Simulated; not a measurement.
# AlCl3 bilayer (AB) in a perpendicular field, part 3 of 3

Wanted: the out-of-plane response of the AlCl3 bilayer (AB). A positive field points along +c.

Plane-wave DFT, PBE-D4, built-in PAW.

So far. Step 7 (Atoms held, field -0.3 V/Å): The dipole is -0.387 e·Å, and the gap 4.877 eV.

### Step 8. Response, atoms held

This step: plane-wave DFT, PBE-D4, built-in PAW; response to a field along the normal, atoms held.

The dipoles give the slope, and the difference of two potentials shows where the field is screened.

Numbers from this step:

```yaml
equivalent_conductor_thickness_p_eps_0ae: 7.643 Å
distance_between_the_outer_atoms: 8.562 Å
```

The dipole of the cell by applied field:

```csv
applied field (V/Å),dipole of the cell (e·Å)
-0.300,-0.387
-0.100,-0.129
0.000,-1.9e-6
0.100,0.129
0.500,0.646
```

Local field over the applied field, running mean. From the potentials at -0.1 and 0.1 V/Å; running mean over 2.5 Å. Table of local field over applied field by z:

```csv
z (Å),local field over applied field
5,0.999
6,0.984
7,0.870
8,0.561
9,0.299
10,0.235
11,0.247
12,0.351
13,0.536
14,0.471
15,0.286
16,0.233
17,0.251
18,0.385
19,0.709
20,0.945
21,0.995
22,1.000
```

Electrons, planar mean, per unit field. The induced electron density by z:

```csv
z (Å),induced electron density (e/Å³ per V/Å)
4.5,1.1e-6
5.0,4.2e-6
5.5,1.6e-5
6.0,6.1e-5
6.5,2.1e-4
7.0,6.7e-4
7.5,0.00183
8.0,0.00357
8.5,0.00266
9.0,7.9e-4
9.5,-0.00113
10.0,-0.00218
10.5,0.00125
11.0,0.00201
11.5,-2.9e-4
12.0,-0.00195
12.5,-0.00353
13.0,-0.00156
13.5,0.00122
14.0,0.00347
14.5,0.00221
15.0,4.7e-4
15.5,-0.00173
16.0,-0.00163
16.5,0.00190
17.0,0.00150
17.5,-6.2e-4
18.0,-0.00235
18.5,-0.00369
19.0,-0.00204
19.5,-7.6e-4
20.0,-2.4e-4
20.5,-7.0e-5
21.0,-1.9e-5
21.5,-5.0e-6
22.0,-1.3e-6
```

The smaller of the gaps on the path and on the k-mesh, counted as 0 under 0.03 eV; in a wide-gap layer a fall can come from a state in the tilted vacuum. The gap by applied field:

```csv
applied field (V/Å),gap (eV)
-0.300,4.88
-0.100,5.31
0.000,5.47
0.100,5.31
0.500,4.41
```

By hand: between -0.1 and 0.1 V/Å the dipole changes by 0.2583 e·Å, a slope of 1.291 e·Å²/V. A perfect conductor of thickness t has p = ε₀AEt, so t = 180.95 × 1.291 / 30.573 = 7.64 Å (e/ε₀ = 180.95 V·Å, A in Å²).

The induced dipole is that of a conductor 7.64 Å thick.

### Step 9. Relaxing in the field, field 0.1 V/Å

This step: plane-wave DFT, PBE-D4, built-in PAW.

Now the atoms may follow the field. A weak field makes forces of meV/Å to tens of meV/Å, so the force tolerance is set well below the usual one.

input.yaml reads:

```yaml
crystal:
  lattice:
    - [5.9415873169, 0.0, 0.0]
    - [-2.9707936584, 5.1455655552, 0.0]
    - [0.0, 0.0, 26.5617309664]
  atoms:
    - { symbol: Cl, position: [0.6425052094, -6.3436e-05, 0.3388333393] }
    - { symbol: Cl, position: [6.3436e-05, 0.6425686454, 0.3388333393] }
    - { symbol: Cl, position: [0.3574313546, 0.3574947906, 0.3388333393] }
    - { symbol: Al, position: [0.3333333333, 0.6666666667, 0.3891024266] }
    - { symbol: Al, position: [0.6666666667, 0.3333333333, 0.3890627345] }
    - { symbol: Cl, position: [0.3571496979, 0.0002097658, 0.4392231047] }
    - { symbol: Cl, position: [-0.0002097658, 0.3569399321, 0.4392231047] }
    - { symbol: Cl, position: [0.6430600679, 0.6428503021, 0.4392231047] }
    - { symbol: Cl, position: [0.3095169688, 0.3331235675, 0.5607768953] }
    - { symbol: Cl, position: [0.6668764325, 0.9763934013, 0.5607768953] }
    - { symbol: Cl, position: [0.0236065987, 0.6904830312, 0.5607768953] }
    - { symbol: Al, position: [0.0, 0.0, 0.6109372655] }
    - { symbol: Al, position: [0.3333333333, 0.6666666667, 0.6108975734] }
    - { symbol: Cl, position: [0.0241614573, 0.3333967694, 0.6611666607] }
    - { symbol: Cl, position: [0.6666032306, 0.6907646879, 0.6611666607] }
    - { symbol: Cl, position: [0.3092353121, 0.9758385427, 0.6611666607] }
kpoints:
  mp_grid: { grid: [6, 6, 1] }
hamiltonian:
  xc: pbe
  dispersion: d4
scf:
  occupations: { method: fermi_dirac, width: 0.05 }
  convergence: { dr2_threshold: 1.0e-10 }
efield:
  axis: 3
  dipole_correction: true
  ramp_position: 0.9518
  ramp_width: 0.0964
  amplitude: 0.1
relax:
  f_tol: 0.001
  max_steps: 60
output:
  write_potential: true
  write_density: true
  volumetric_format: npy
```

The run is started by

```sh
$ dft run input.yaml --threads 4 --pin off --max-ram 6144MiB --backend cpu --events-out ev --progress --plain --runs-dir out
```

Numbers of over 12 decimals in the logs are rounded to 6 here.

The program printed:

```text
[...]
Crystal: 16 atoms, lattice volume = 812.067 Å³
Basis set: ecut = 420 eV, 15821 PW (Γ), exchange–correlation on 80×80×360 points (8 copies of the dense FFT grid, shifted against one another)
Bands: 64, of which v1, the nominal top of the filled ones, is band 48 counted from 1 (47 counted from 0)
Symmetry: 3 space group operations
k-points: 8 of 36 (time reversal used)
[...]
SCF iter   1: F=—  HF=-15132.665260 eV  |F-HF|=—  |Δ(HF+E_count)|=         —  Δρ=2.21e-2  dr2=4.83e0  ethr=3.10e-3  p=0.176 e·Å  D=3.93e-2 V/Å  ΔV_dip=-1.04 eV  dr2_dipole=2.28e-3  V_vac-E_F(+/−)=6.43/5.13 eV  ⟨swp⟩=10.5  Hψ=3118  notcnv=0  defer=9
[...]
SCF iter  11: F=-15131.273854 eV  HF=-15131.273854 eV  |F-HF|=1.27e-10  |Δ(HF+E_count)|=  6.22e-10  Δρ=7.76e-8  dr2=4.07e-11  ethr=1.00e-12  p=0.129 e·Å  D=2.88e-2 V/Å  ΔV_dip=-0.76 eV  dr2_dipole=7.42e-13  V_vac-E_F(+/−)=5.88/4.31 eV  ⟨swp⟩=6.0  Hψ=3046  notcnv=0
SCF 1 converged in 11 iterations: F = -15131.273854 eV  dr2 = 4.07e-11
[...]
relax step   1: F+E_penalty+E_count = -15131.27385415 eV  Δ(F+E_penalty+E_count) = +0.000e0 eV  max|allowed force component| = 7.539e-2 eV/Å  Δτ_max = 0.0000 Å  (11 SCF iters, accepted)
[...]
SCF iter   8: F=-15131.274397 eV  HF=-15131.274397 eV  |F-HF|=1.46e-11  |Δ(HF+E_count)|=  1.13e-10  Δρ=2.44e-8  dr2=7.49e-12  ethr=1.00e-12  p=0.138 e·Å  D=3.07e-2 V/Å  ΔV_dip=-0.82 eV  dr2_dipole=1.10e-12  V_vac-E_F(+/−)=5.86/4.34 eV  ⟨swp⟩=5.6  Hψ=2647  notcnv=0
SCF 2 converged in 8 iterations: F = -15131.274397 eV  dr2 = 7.49e-12
relax step   2: F+E_penalty+E_count = -15131.27439674 eV  Δ(F+E_penalty+E_count) = -5.426e-4 eV  max|allowed force component| = 2.303e-2 eV/Å  Δτ_max = 0.0029 Å  (8 SCF iters, accepted)
SCF iter   1: F=—  HF=-15131.274228 eV  |F-HF|=—  |Δ(HF+E_count)|=         —  Δρ=4.55e-5  dr2=5.45e-5  ethr=6.44e-7  p=0.138 e·Å  D=3.07e-2 V/Å  ΔV_dip=-0.82 eV  dr2_dipole=2.12e-5  V_vac-E_F(+/−)=5.86/4.34 eV  ⟨swp⟩=2.4  Hψ=896  notcnv=0  defer=96
[...]
SCF iter   7: F=-15131.274468 eV  HF=-15131.274468 eV  |F-HF|=3.64e-12  |Δ(HF+E_count)|=  1.29e-10  Δρ=3.17e-8  dr2=7.70e-12  ethr=1.00e-12  p=0.141 e·Å  D=3.15e-2 V/Å  ΔV_dip=-0.84 eV  dr2_dipole=1.46e-13  V_vac-E_F(+/−)=5.85/4.35 eV  ⟨swp⟩=7.0  Hψ=2559  notcnv=0
SCF 3 converged in 7 iterations: F = -15131.274468 eV  dr2 = 7.70e-12
relax step   3: F+E_penalty+E_count = -15131.27446758 eV  Δ(F+E_penalty+E_count) = -7.084e-5 eV  max|allowed force component| = 1.271e-3 eV/Å  Δτ_max = 0.0010 Å  (7 SCF iters, accepted)
SCF iter   1: F=—  HF=-15131.274207 eV  |F-HF|=—  |Δ(HF+E_count)|=         —  Δρ=2.11e-5  dr2=2.33e-6  ethr=1.75e-7  p=0.141 e·Å  D=3.15e-2 V/Å  ΔV_dip=-0.84 eV  dr2_dipole=5.23e-8  V_vac-E_F(+/−)=5.85/4.35 eV  ⟨swp⟩=2.5  Hψ=906  notcnv=0  defer=96
[...]
SCF iter   6: F=-15131.274469 eV  HF=-15131.274469 eV  |F-HF|=4.55e-11  |Δ(HF+E_count)|=  2.96e-10  Δρ=3.51e-8  dr2=1.50e-11  ethr=1.00e-12  p=0.141 e·Å  D=3.15e-2 V/Å  ΔV_dip=-0.84 eV  dr2_dipole=4.45e-14  V_vac-E_F(+/−)=5.85/4.35 eV  ⟨swp⟩=7.0  Hψ=2726  notcnv=0
SCF 4 converged in 6 iterations: F = -15131.274469 eV  dr2 = 1.50e-11
relax step   4: F+E_penalty+E_count = -15131.27446863 eV  Δ(F+E_penalty+E_count) = -1.049e-6 eV  max|allowed force component| = 7.729e-4 eV/Å  Δτ_max = 0.0006 Å  (6 SCF iters, accepted)
[...]
the band table was solved once a step of the walk had ended and its energy, with any forces and stress, was formed, with the checks that follow a solve (3746 applications of the Hamiltonian). They found nothing against the state; the energy, forces and stress were not computed again (output.eigenvalues in the input reference)
SCF converged after 6 iterations
Free energy (F): -15131.274469 eV
[...]
Internal energy: -15131.274469 eV  (E = F + TS)
E sigma→0 (E₀):  -15131.274469 eV
Fermi energy:    -0.817549 eV
Dipole field:    D = 0.031519 V/Å  (p = 0.141451 e·Å, saw-weighted, corrected)
Work function:   not extracted (applied field tilts the vacuum); planar V_es + V_field profile in the machine report
[...]
--- Forces (eV/Å), atoms counted from 1 ---
  atom   1  Cl    -0.00001265     0.00013845     0.00041325
  atom   2  Cl    -0.00011358    -0.00008019     0.00041325
  atom   3  Cl     0.00012623    -0.00005827     0.00041325
  atom   4  Al     0.00000000     0.00000000     0.00010368
  atom   5  Al    -0.00000000     0.00000000    -0.00053426
  atom   6  Cl    -0.00001978    -0.00004996    -0.00042339
  atom   7  Cl     0.00005316     0.00000785    -0.00042339
  atom   8  Cl    -0.00003337     0.00004211    -0.00042339
  atom   9  Cl     0.00004592     0.00011320     0.00077296
  atom  10  Cl    -0.00012100    -0.00001683     0.00077296
  atom  11  Cl     0.00007507    -0.00009637     0.00077296
  atom  12  Al     0.00000000     0.00000000    -0.00002324
  atom  13  Al    -0.00000000     0.00000000    -0.00049781
  atom  14  Cl    -0.00006764    -0.00011385    -0.00044544
  atom  15  Cl     0.00013242    -0.00000166    -0.00044544
  atom  16  Cl    -0.00006477     0.00011551    -0.00044544
  max |Σ_I F_I| component: 5.06e-7 eV/Å
--- Band table (eV; the first three rows and the last of 8) ---
  k-point 0: bands = [... 44 lower, -3.6543, -3.6543, -3.5549, -3.5549, 1.8471, 1.9782, 2.1169, 2.3800, ... 12 higher]
  k-point 1: bands = [... 44 lower, -3.7354, -3.7154, -3.6322, -3.5541, 1.9257, 2.1455, 2.2035, 2.5037, ... 12 higher]
  k-point 2: bands = [... 44 lower, -3.8002, -3.7558, -3.6802, -3.6105, 1.9445, 2.1218, 2.4238, 2.6009, ... 12 higher]
  k-point 7: bands = [... 44 lower, -3.7688, -3.7506, -3.5946, -3.5907, 1.9653, 2.0037, 2.1771, 2.2011, ... 12 higher]
--- Relaxed structure (4 steps of the walk, 4 accepted, 0 SCFs on fresh bases) ---
  F+E_penalty+E_count = -15131.27446863 eV   max|allowed force component| = 7.729e-4 eV/Å
  atoms:
    - { symbol: Cl, position: [0.642418, -8.110720545614578e-5, 0.338784] }
    - { symbol: Cl, position: [8.110720545612127e-5, 0.642499, 0.338784] }
    - { symbol: Cl, position: [0.357501, 0.357582, 0.338784] }
    - { symbol: Al, position: [0.333333, 0.666667, 0.389229] }
    - { symbol: Al, position: [0.666667, 0.333333, 0.389175] }
    - { symbol: Cl, position: [0.357099, 0.000225839, 0.439188] }
    - { symbol: Cl, position: [-0.000225839, 0.356874, 0.439188] }
    - { symbol: Cl, position: [0.643126, 0.642901, 0.439188] }
    - { symbol: Cl, position: [0.309414, 0.333110, 0.560730] }
    - { symbol: Cl, position: [0.666890, 0.976304, 0.560730] }
    - { symbol: Cl, position: [0.023696, 0.690586, 0.560730] }
    - { symbol: Al, position: [-4.062455330973922e-17, 2.93385237742696e-17, 0.611064] }
    - { symbol: Al, position: [0.333333, 0.666667, 0.611014] }
    - { symbol: Cl, position: [0.024126, 0.333409, 0.661137] }
    - { symbol: Cl, position: [0.666591, 0.690717, 0.661137] }
    - { symbol: Cl, position: [0.309283, 0.975874, 0.661137] }
```

Run time: 23 s. Hardware: 4 threads of Intel Xeon Platinum 8488C (Sapphire Rapids), shared host; peak memory 1.4 GiB.

No atom moved by 0.005 Å in the relaxation.

This step gave:

```yaml
gap_on_the_k_mesh: 5.345 eV
dipole_along_the_normal: 0.1415 e·Å
```

The relaxation took 4 steps and lowered the energy by 6.1e-4 eV; the largest force on the free atoms ends at 7.7e-4 eV/Å.

The dipole is 0.141 e·Å, and the gap on the mesh 5.345 eV.

### Step 10. Relaxing in the field, field -0.1 V/Å

The opposite sign, again from the field-free geometry; the difference of the two cancels what relaxes without a field.

input.yaml: that of step 9 with these lines changed.

```diff
@@ -35,3 +35,3 @@
   ramp_width: 0.0964
-  amplitude: 0.1
+  amplitude: -0.1
 relax:
```

The program printed:

```text
[...]
Crystal: 16 atoms, lattice volume = 812.067 Å³
Basis set: ecut = 420 eV, 15821 PW (Γ), exchange–correlation on 80×80×360 points (8 copies of the dense FFT grid, shifted against one another)
Bands: 64, of which v1, the nominal top of the filled ones, is band 48 counted from 1 (47 counted from 0)
Symmetry: 3 space group operations
k-points: 8 of 36 (time reversal used)
[...]
- { symbol: Cl, position: [0.666893, 0.976460, 0.560812] }
    - { symbol: Cl, position: [0.023540, 0.690433, 0.560812] }
    - { symbol: Al, position: [-4.0625624370799876e-17, 2.929754827653588e-17, 0.610826] }
    - { symbol: Al, position: [0.333333, 0.666667, 0.610771] }
    - { symbol: Cl, position: [0.024248, 0.333414, 0.661216] }
    - { symbol: Cl, position: [0.666586, 0.690834, 0.661216] }
    - { symbol: Cl, position: [0.309166, 0.975752, 0.661216] }
[key lines of the parts left out:]
SCF converged after 6 iterations
Free energy (F): -15131.274469 eV
Fermi energy:    -0.817549 eV
Dipole field:    D = -0.031519 V/Å  (p = -0.141450 e·Å, saw-weighted, corrected)
```

It took 23 s on 4 threads; peak memory 1.4 GiB; 84 s of CPU time.

Hardly anything moved in the relaxation; the energy changed by under 0.2 meV an atom.

This step gave:

```yaml
dipole_along_the_normal: -0.1415 e·Å
```

The relaxation took 4 steps and lowered the energy by 6.1e-4 eV; the largest force on the free atoms ends at 7.7e-4 eV/Å.

The dipole is -0.141 e·Å, and the gap on the mesh 5.345 eV.

### Step 11. Response, atoms relaxed

This step: plane-wave DFT, PBE-D4, built-in PAW; response to a field along the normal, atoms relaxed.

The same analysis on the two relaxed runs holds the ionic part too; their mesh is coarser, so small differences from the held value can come from that.

This step gave:

| Item | Value |
| --- | --- |
| equivalent conductor thickness p/(ε₀AE) | 8.372 Å |

The dipole of the cell by applied field:

```csv
applied field (V/Å),dipole of the cell (e·Å)
-0.1000,-0.141
0.1000,0.141
```

Local field over the applied field, running mean. From the potentials at -0.1 and 0.1 V/Å; running mean over 2.5 Å. Local field over applied field against z:

```csv
z (Å),local field over applied field
5,0.999
6,0.983
7,0.826
8,0.647
9,0.247
10,-0.0140
11,0.0711
12,0.377
13,0.497
14,0.568
15,0.220
16,-0.0131
17,0.105
18,0.450
19,0.704
20,0.936
21,0.995
22,1.000
```

Electrons, planar mean, per unit field. Table of induced electron density by z:

z (Å), induced electron density (e/Å³ per V/Å) and a bar from the least value:
```
      4.5    0.00000 ###############
      5.0    0.00000 ###############
      5.5    0.00002 ###############
      6.0    0.00006 ###############
      6.5    0.00022 ################
      7.0    0.00075 ################
      7.5    0.00234 ###################
      8.0    0.00648 ##########################
      8.5    0.00757 ############################
      9.0    0.00031 ################
      9.5   -0.00801 ##
     10.0   -0.00468 ########
     10.5    0.00235 ###################
     11.0    0.00908 ##############################
     11.5    0.00122 #################
     12.0   -0.00415 #########
     12.5   -0.00824 ##
     13.0   -0.00243 ###########
     13.5    0.00187 ##################
     14.0    0.00755 ############################
     14.5    0.00567 ########################
     15.0   -0.00056 ##############
     15.5   -0.00943 
     16.0   -0.00326 ##########
     16.5    0.00376 #####################
     17.0    0.00881 ##############################
     17.5    0.00018 ################
     18.0   -0.00649 #####
     18.5   -0.00719 ####
     19.0   -0.00270 ###########
     19.5   -0.00086 ##############
     20.0   -0.00026 ###############
     20.5   -0.00007 ###############
     21.0   -0.00002 ###############
     21.5   -0.00001 ###############
     22.0    0.00000 ###############
```

The induced dipole is that of a conductor 8.37 Å thick.

### Step 12. A changed input

This step: plane-wave DFT, PBE-D4, built-in PAW.

A run with a changed input: it repeats the earlier run at 0.1 V/Å with kpoints.mp_grid.grid from [12, 12, 1] to [15, 15, 1] and total_charge to -1.

input.yaml: that of step 10 with these lines changed.

```diff
@@ -23,3 +23,6 @@
 kpoints:
-  mp_grid: { grid: [6, 6, 1] }
+  mp_grid: { grid: [15, 15, 1] }
+  band_path:
+    path: [[0, 0, 0], [0.5, 0, 0], [0.33333333, 0.33333333, 0], [0, 0, 0]]
+    npoints: 16
 hamiltonian:
@@ -35,6 +38,3 @@
   ramp_width: 0.0964
-  amplitude: -0.1
-relax:
-  f_tol: 0.001
-  max_steps: 60
+  amplitude: 0.1
 output:
@@ -43 +43,2 @@
   volumetric_format: npy
+total_charge: -1
```

The program printed:

```text
Error: efield: with total_charge ≠ 0 without external_charges — the saw-weighted dipole of a charged cell depends on the ramp position (the isolated-slab reference a dipole correction restores does not exist for a charged slab), so the field energy is ill-defined under the jellium convention; neutralise the cell or drop the efield: block, which crystal.periodic lets a charged slab do
```

Elapsed: 0.02 s, on 4 threads; peak memory 0.042 GiB.

The input was rejected at the start.

The program's message: “Error: efield: with total_charge ≠ 0 without external_charges — the saw-weighted dipole of a charged cell depends on the ramp position (the isolated-slab reference a dipole correction restores does no …”

### Step 13. Varying the input

An input spoilt on purpose, to show how the run answers: it repeats the earlier run at 0.1 V/Å with efield.axis from 3 to 0, and scf.max_iter set to 50.

input.yaml: that of step 12 with these lines changed.

```diff
@@ -23,3 +23,3 @@
 kpoints:
-  mp_grid: { grid: [15, 15, 1] }
+  mp_grid: { grid: [12, 12, 1] }
   band_path:
@@ -33,4 +33,5 @@
   convergence: { dr2_threshold: 1.0e-10 }
+  max_iter: 50
 efield:
-  axis: 3
+  axis: 0
   dipole_correction: true
@@ -43,2 +44 @@
   volumetric_format: npy
-total_charge: -1
```

The program printed:

```text
Error: invalid value for `efield.axis`: must be in [1, 3]; got 0
```

The job ended after 0.02 s (4 threads; peak memory 0.042 GiB).

The input was rejected at the start.

The program's message: “Error: invalid value for `efield.axis`: must be in [1, 3]; got 0”

The fault put into the input: an axis of 0, outside the range 1 to 3.

### Step 14. Outcome

- gap without field: 5.47 eV
- ionisation energy, upper face: 7.90 eV
- electron affinity, upper face: 2.43 eV
- equivalent conductor thickness, atoms held: 7.64 Å
- equivalent conductor thickness, atoms relaxed: 8.37 Å

In words: The induced dipole equals that of a perfect conductor 7.64 Å thick, while the outer atoms lie 8.56 Å apart; an out-of-plane ε follows only once a thickness t is chosen, by 1 − 1/ε = 7.64 Å / t. The gap goes from 5.47 eV to 4.41 eV at 0.5 V/Å. In a field the lowest empty level of a wide-gap layer can be a state in the vacuum, whose place depends on the cell. Letting the atoms follow the field adds 0.73 Å to the equivalent conductor thickness: the ionic part of the response. With the field reversed the gap is 4.88 eV at -0.3 V/Å. Semilocal functionals give gaps that are too small, and excitons are not included.

[Logs are printed without paths, hosts, clocks, repeated set-up lines and the standing remarks that a program may print on its own settings, such as how far it seeks lower states.]

[Hosts, paths, dates, database ids (printed as entryN), source tags and the programs' standing remarks are cut or masked in the printed files.]

[Maps of the electrostatic potential energy from the program leave out the sawtooth potential of an applied field or a dipole correction, so their vacuum need not be flat; planar profiles and work functions include it.]
